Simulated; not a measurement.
## WO2 monolayer (1T): modes against biaxial strain in the plane of the sheet

Wanted: the shifts of the zone-centre modes of WO2 monolayer (1T) with strain.

Method: DFT LDA, scalar-relativistic, plane waves, PAW; PAW set soft_1.

## 1. The starting structure

The cell holds 3 atoms: 1 W and 2 O. Its edges and angles: a = 2.820 Å, b = 2.820 Å, c = 28.308 Å, α = 90.0°, β = 90.0°, γ = 120.0°. Vacuum lies along c. The height across the vacuum is the one that the program set for its solve, not the one typed.

As a file:

```cif
data_structure
_symmetry_space_group_name_H-M 'P 1'
_symmetry_Int_Tables_number 1
_cell_length_a 2.8200
_cell_length_b 2.8200
_cell_length_c 28.3080
_cell_angle_alpha 90.000
_cell_angle_beta 90.000
_cell_angle_gamma 120.000
_cell_volume 194.96
loop_
_atom_site_label
_atom_site_type_symbol
_atom_site_fract_x
_atom_site_fract_y
_atom_site_fract_z
_atom_site_occupancy
W1 W 0.00000 0.00000 0.35326 1
O2 O 0.33333 0.66667 0.39307 1
O3 O 0.66667 0.33333 0.31344 1
```

## 2. A rough relaxation first

The start is far from rest, so a relaxation with loose tolerances brings it close first. The program lengthens the typed cell of 20.0 Å along the normal to 28.3 Å, as its cut-off of the electrostatics needs, and moves no atom.

input.yaml reads:

```yaml
crystal:
  lattice:
    - [2.82, 0.0, 0.0]
    - [-1.41, 2.44219, 0.0]
    - [0.0, 0.0, 20.0]
  atoms:
    - { symbol: W, position: [0.0, 0.0, 0.5] }
    - { symbol: O, position: [0.333333, 0.666667, 0.55635] }
    - { symbol: O, position: [0.666667, 0.333333, 0.44365] }
  periodic: [true, true, false]
kpoints:
  mp_grid: { grid: [9, 9, 1] }
hamiltonian:
  xc: lda
  pseudopotentials: { kind: paw, paw: { folder: soft_1 }, xc_functional: pbe }
scf:
  occupations: { method: gaussian, width: 0.1 }
output:
  forces: true
  stress: true
  eigenvalues: true
relax:
  adjacent_minimum: "off"
  f_tol: 0.05
  max_steps: 80
  cell: { stress_2d_tol: 0.02 }
```

The run is started by

```
> dft run input.yaml --threads 4 --pin off --max-ram 16384MiB --backend cpu --events-out ev --progress --plain --runs-dir out
```

Numbers of over 12 decimals in the logs are rounded to 6 here.

Output:

```text
[...]
F+E_penalty+E_count = -11240.95249727 eV   max|allowed force component| = 3.491e-4 eV/Å   (the final SCF, on the basis selected at the relaxed cell)
  cell:  # Å, volume = 200.7507 Å³
    - [2.861598, 0.0, 0]
    - [-1.430799, 2.478216, 0]
    - [0, 0, 28.308]
  atoms:
    - { symbol: W, position: [0, 0, 0.353257] }
    - { symbol: O, position: [0.333333, 0.666667, 0.394810] }
    - { symbol: O, position: [0.666667, 0.333333, 0.311705] }
[key lines of the parts left out:]
SCF converged after 6 iterations
Free energy (F): -11240.952497 eV
Fermi energy:    -6.208908 eV
P = ½ c Tr σ = 0.0127 N/m
```

It took 2.3 s on 4 threads of AMD EPYC 9R45, shared host; peak memory 0.5 GiB.

Relaxation path:

```csv
step,energy less that of the first step (eV),largest force component (eV/Å),volume (Å³)
1,0.0000,1.8308,194.96
2,-0.1460,0.1540,201.06
3,-0.1475,0.0147,200.54
4,-0.1475,0.0002,200.52
5*,-0.1517,0.0012,200.52
6,-0.1515,0.0003,200.75
7*,-0.1517,0.0003,200.75
```

Relaxation steps marked * repeat the geometry before them on a plane-wave basis chosen anew for their cell, so energy and pressure can jump there.

Forces are held to the 12 operations that the run works with; a distortion that breaks them can't arise in this run.

```csv
cell as run,before,after,change
a (Å),2.820,2.862,+1.5 %
b (Å),2.820,2.862,+1.5 %
```

The atoms that moved most (Å, along periodic axes as changes of fractional coordinates times the final cell, across vacuum about the mean position):

| atom | dx | dy | dz | length |
| --- | --- | --- | --- | --- |
| O2 | 0.000 | 0.000 | 0.049 | 0.049 |
| O3 | 0.000 | 0.000 | -0.049 | 0.049 |

The relaxed structure:

```xyz
3
Lattice="2.8616 0.0000 0.0000 -1.4308 2.4782 0.0000 0.0000 0.0000 28.3080" Properties=species:S:1:pos:R:3
W     0.0000    0.0000   10.0000
O     0.0000    1.6521   11.1763
O     1.4308    0.8261    8.8237
```

Numbers from this step:

* gap on the k-mesh: 0 eV
* area per atom: 2.364 Å²

The relaxation ends with a largest force component of 3.5e-4 eV/Å.

## 3. Bringing the structure to rest

Harmonic phonons are second derivatives at a point where the forces vanish, and they are wanted at zero stress, so atoms and cell are relaxed first.

input.yaml reads:

```yaml
crystal:
  lattice:
    - [2.8615977643, 0.0, 0.0]
    - [-1.4307988822, 2.4782163593, 0.0]
    - [0.0, 0.0, 28.308]
  atoms:
    - { symbol: W, position: [0.0, 0.0, 0.3532570298] }
    - { symbol: O, position: [0.3333333333, 0.6666666667, 0.3948095188] }
    - { symbol: O, position: [0.6666666667, 0.3333333333, 0.3117045408] }
  periodic: [true, true, false]
kpoints:
  mp_grid: { grid: [18, 18, 1] }
hamiltonian:
  xc: lda
  pseudopotentials: { kind: paw, paw: { folder: soft_1 }, xc_functional: pbe }
scf:
  occupations: { method: gaussian, width: 0.1 }
output:
  forces: true
  stress: true
  eigenvalues: true
  write_density: true
  write_potential: true
  elf: true
  volumetric_format: npy
relax:
  adjacent_minimum: "off"
  f_tol: 0.005
  max_steps: 80
  cell: { stress_2d_tol: 0.02 }
```

Output:

```text
[...]
Crystal: 3 atoms, lattice volume = 200.751 Å³
Basis set: ecut = 420 eV, 3935 PW (Γ)
Bands: 17, of which v1, the nominal top of the filled ones, is band 13 counted from 1 (12 counted from 0)
Symmetry: 12 space group operations
[...]
k-points: 37 of 324
[...]
SCF iter   1: F=—  HF=-11243.329132 eV  |F-HF|=—  |Δ(HF+E_count)|=         —  Δρ=6.76e-2  dr2=9.90e0  ethr=3.10e-3  ⟨swp⟩=12.2  Hψ=5545  notcnv=0
[...]
SCF iter   9: F=-11240.973529 eV  HF=-11240.973529 eV  |F-HF|=2.18e-11  |Δ(HF+E_count)|=   8.65e-9  Δρ=2.04e-7  dr2=1.15e-10  ethr=1.84e-11  ⟨swp⟩=11.2  Hψ=5368  notcnv=0
SCF 1 converged in 9 iterations: F = -11240.973529 eV  dr2 = 1.15e-10
[...]
relax step   1: F+E_penalty+E_count = -11240.97352884 eV  Δ(F+E_penalty+E_count) = +0.000e0 eV  max|allowed force component| = 6.378e-2 eV/Å  Δτ_max = 0.0000 Å  P = -0.275 N/m  Ω = 200.751 Å³  fix = [c, alpha, beta]  reactions: c -0.000 N/m  (9 SCF iters, dr2 threshold 1.00e-7 eV, accepted)
Crystal: 3 atoms, lattice volume = 199.753 Å³
Basis set: ecut = 420 eV, 3923 PW (Γ)
[...]
SCF iter   5: F=-11240.974876 eV  HF=-11240.974876 eV  |F-HF|=2.44e-8  |Δ(HF+E_count)|=   4.91e-7  Δρ=1.54e-6  dr2=4.08e-9  ethr=3.57e-10  ⟨swp⟩=12.8  Hψ=6318  notcnv=0
SCF 2 converged in 5 iterations: F = -11240.974876 eV  dr2 = 4.08e-9
relax step   2: F+E_penalty+E_count = -11240.97487594 eV  Δ(F+E_penalty+E_count) = -1.347e-3 eV  max|allowed force component| = 2.349e-4 eV/Å  Δτ_max = 0.0068 Å  P = +0.032 N/m  Ω = 199.753 Å³  energy of the carried Pulay correction = +6.441e-4 eV  fix = [c, alpha, beta]  reactions: c +0.000 N/m  (5 SCF iters, dr2 threshold 2.54e-7 eV, accepted)
Crystal: 3 atoms, lattice volume = 199.814 Å³
[...]
SCF iter   4: F=-11240.974838 eV  HF=-11240.974838 eV  |F-HF|=1.09e-10  |Δ(HF+E_count)|=   2.21e-9  Δρ=2.69e-7  dr2=1.05e-10  ethr=6.59e-12  ⟨swp⟩=12.3  Hψ=4934  notcnv=0
SCF 3 converged in 4 iterations: F = -11240.974838 eV  dr2 = 1.05e-10
relax step   3: F+E_penalty+E_count = -11240.97483849 eV  Δ(F+E_penalty+E_count) = +3.744e-5 eV  max|allowed force component| = 1.342e-4 eV/Å  Δτ_max = 0.0003 Å  P = -0.001 N/m  Ω = 199.814 Å³  energy of the carried Pulay correction = +6.044e-4 eV  fix = [c, alpha, beta]  reactions: c -0.000 N/m  (4 SCF iters, dr2 threshold 1.71e-9 eV, accepted)
[...]
SCF iter   5: F=-11240.974234 eV  HF=-11240.974234 eV  |F-HF|=2.73e-11  |Δ(HF+E_count)|=  2.07e-10  Δρ=2.88e-8  dr2=1.53e-12  ethr=1.00e-12  ⟨swp⟩=16.7  Hψ=5563  notcnv=0
SCF 4 converged in 5 iterations: F = -11240.974234 eV  dr2 = 1.53e-12
relax step   4: F+E_penalty+E_count = -11240.97423438 eV  Δ(F+E_penalty+E_count) = +6.041e-4 eV  max|allowed force component| = 2.917e-4 eV/Å  Δτ_max = 0.0000 Å  P = -0.017 N/m  Ω = 199.814 Å³  fix = [c, alpha, beta]  reactions: c -0.000 N/m  stress off target by 1.72e-2 N/m on what of the cell is left free  SCF on the basis re-selected at this cell (its energy is not comparable with the rows above)  (5 SCF iters)
basis re-selected at this cell: Δ(F+E_penalty+E_count) = +6.041e-4 eV, ΔP = -0.016 N/m vs the last step (what re-selecting the basis moved, of the pressure what is left beyond the Pulay correction that the steps carried, after the strain that the cell walked since its last selection, with what the two solves' SCF thresholds leave and, on support functions, any second-order correction that the steps lacked; it is no m [...]
WARN: The output density's exchange-correlation potential varies sharply where the density is thin. Do not read a vacuum level from v_tot or v_xc, or from such a field of the output density. On a cell that repeats whose density bears no net charge and no dipole along the vacuum's axis use v_es (v_loc + v_h of the components); under efield.dipole_correction with no amplitude use v_es + v_field, which holds any externa [...]
SCF converged after 5 iterations
Free energy (F): -11240.974234 eV
[...]
Internal energy: -11240.967274 eV  (E = F + TS)
E sigma→0 (E₀):  -11240.970754 eV
Entropy (-TS):   -0.006960 eV (-2.320 meV/atom)
Fermi energy:    -6.248177 eV
[...]
--- Forces (eV/Å), atoms counted from 1 ---
  atom   1  W     -0.00000000     0.00000000     0.00000000
  atom   2  O     -0.00000000     0.00000000    -0.00029171
  atom   3  O      0.00000000     0.00000000     0.00029171
  max |Σ_I F_I| component: 3.70e-17 eV/Å
--- 2D stress c σ (N/m, compression-positive) ---
       -0.017236      -0.000000       0.000000
       -0.000000      -0.017236       0.000000
        0.000000       0.000000      -0.000000
  P = ½ c Tr σ = -0.0172 N/m
--- Band table (eV; the first three rows and the last of 37) ---
  k-point 0: bands = [... 9 lower, -10.6724, -9.7542, -9.7542, -6.7145, -6.7145, -5.5326, -2.5083, -1.5860]
  k-point 1: bands = [... 9 lower, -10.5651, -9.9976, -9.8512, -6.7216, -6.5943, -5.5194, -2.3409, -1.7319]
  k-point 2: bands = [... 9 lower, -10.6293, -10.3080, -10.0854, -6.7882, -6.2845, -5.4581, -2.1449, -1.7231]
  k-point 36: bands = [... 9 lower, -11.6921, -11.6921, -10.8650, -5.3201, -5.2256, -5.2256, -0.4939, -0.4939]
--- Relaxed structure (3 steps of the walk, 3 accepted, 1 SCFs on fresh bases) ---
[...]
cell:  # Å, volume = 199.8144 Å³
    - [2.854917, 2.8800005929430156e-11, 0]
    - [-1.427459, 2.472431, 0]
    - [0, 0, 28.308]
  atoms:
    - { symbol: W, position: [0, 0, 0.3532570298] }
    - { symbol: O, position: [0.333333, 0.666667, 0.395042] }
    - { symbol: O, position: [0.666667, 0.333333, 0.311472] }
```

The job ended after 3.5 s (4 threads; peak memory 0.6 GiB; 13 s of CPU time).

The steps of the relaxation:

```csv
step,energy less that of the first step (eV),largest force component (eV/Å),volume (Å³)
1,0.0000,0.0638,200.75
2,-0.0013,0.0002,199.75
3,-0.0013,0.0001,199.81
4*,-0.0007,0.0003,199.81
```

Relaxation steps marked * repeat the geometry before them on a plane-wave basis chosen anew for their cell, so energy and pressure can jump there.

Forces are held to the 12 operations that the run works with; a distortion that breaks them can't arise in this run.

```
cell as run  before  after  change
      a (Å)   2.862  2.855  -0.2 %
      b (Å)   2.862  2.855  -0.2 %
```

The relaxed structure:

```xyz
3
Lattice="2.8549 0.0000 0.0000 -1.4275 2.4724 0.0000 0.0000 0.0000 28.3080" Properties=species:S:1:pos:R:3
W     0.0000    0.0000   10.0000
O     0.0000    1.6483   11.1828
O     1.4275    0.8241    8.8172
```

Numbers from this step:

```yaml
area_per_atom: 2.353 Å²
```

ELF in the ac plane at fractional y = 0.000, with atoms of W within 0.2 Å of it. It is the smooth field of the valence electrons, not physical close to the nuclei.

Ten even steps from '_' (0.00) to '@' (0.64), each cell a mean:
```
______________________________
______________________________
______________________________
______________________________
______________________________
______________________________
______________________________
______________________________
______________________________
______________________________
______________________________
______________________________
______________________________
________..::--====--::..______
====----==**%%@@@@%%**==----==
++##@@@@**----====----**@@@@##
----::::==**%%@@@@%%**==::::--
__________..::----::..________
______________________________
______________________________
______________________________
______________________________
______________________________
______________________________
```
Columns run along a (2.9 Å), rows up along c (28.3 Å). Atoms in or near the plane, at fractional coordinates: W at (0.00, 0.35).

Electrostatic potential energy in the ac plane at fractional y = 0.000, with atoms of W within 0.2 Å of it. With pseudopotentials it is smooth inside the atoms' cores, unlike the true potential.

Values in eV, 24 rows by 15 columns, each cell a mean:
```
  0   0   0   0   0   0   0   0   0   0   0   0   0   0   0
  0   0   0   0   0   0   0   0   0   0   0   0   0   0   0
  0   0   0   0   0   0   0   0   0   0   0   0   0   0   0
  0   0   0   0   0   0   0   0   0   0   0   0   0   0   0
  0   0   0   0   0   0   0   0   0   0   0   0   0   0   0
  0   0   0   0   0   0   0   0   0   0   0   0   0   0   0
  0   0   0   0   0   0   0   0   0   0   0   0   0   0   0
  0   0   0   0   0   0   0   0   0   0   0   0   0   0   0
  0   0   0   0   0   0   0   0   0   0   0   0   0   0   0
  0   0   0   0   0   0   0   0   0   0   0   0   0   0   0
  0   0   0   0   0   0   0   0   0   0   0   0   0   0   0
  0   0   0   0   0   0   0   0   0   0   0   0   0   0   0
  0   0   0   0   0   0   0   0   0   0   0   0   0   0   0
 -1  -1  -1  -1  -1  -1  -1  -1  -1  -1  -1  -1  -1  -1  -1
-19 -18 -17 -14 -11  -8  -7  -6  -6  -7  -8 -11 -14 -17 -18
-35 -35 -35 -35 -33 -22 -14 -11 -11 -14 -22 -33 -35 -35 -35
-15 -15 -13 -10  -8  -6  -6  -6  -6  -5  -6  -8 -10 -13 -15
 -1  -1  -1   0   0   0   0   0   0   0   0   0   0  -1  -1
  0   0   0   0   0   0   0   0   0   0   0   0   0   0   0
  0   0   0   0   0   0   0   0   0   0   0   0   0   0   0
  0   0   0   0   0   0   0   0   0   0   0   0   0   0   0
  0   0   0   0   0   0   0   0   0   0   0   0   0   0   0
  0   0   0   0   0   0   0   0   0   0   0   0   0   0   0
  0   0   0   0   0   0   0   0   0   0   0   0   0   0   0
```
Columns run along a (2.9 Å; values clipped at the 3rd and 97th percentile), rows up along c (28.3 Å). Atoms in or near the plane, at fractional coordinates: W at (0.00, 0.35).

Valence density in the ac plane at fractional y = 0.000, with atoms of W within 0.2 Å of it. It is the smooth field of the valence electrons, not physical close to the nuclei.

Ten steps, logarithmic in the rise over the least value, from '_' (0.0 e/Å³) to '@' (5.2 e/Å³), each cell a mean:
```
______________________________
______________________________
______________________________
______________________________
______________________________
______________________________
______________________________
______________________________
______________________________
______________________________
______________________________
______________________________
______________________________
________................______
****++++====++++++++====++++**
@@@@@@%%##++========++##%%@@@@
++++==========++++==========++
__________............________
______________________________
______________________________
______________________________
______________________________
______________________________
______________________________
```
Columns run along a (2.9 Å), rows up along c (28.3 Å). Atoms in or near the plane, at fractional coordinates: W at (0.00, 0.35).

[end of part 1 of 3]

[Logs are printed without paths, hosts, clocks, repeated set-up lines and the standing remarks that a program may print on its own settings, such as how far it seeks lower states.]

[Hosts, paths, dates, database ids (printed as entryN), source tags and the programs' standing remarks are cut or masked in the printed files.]
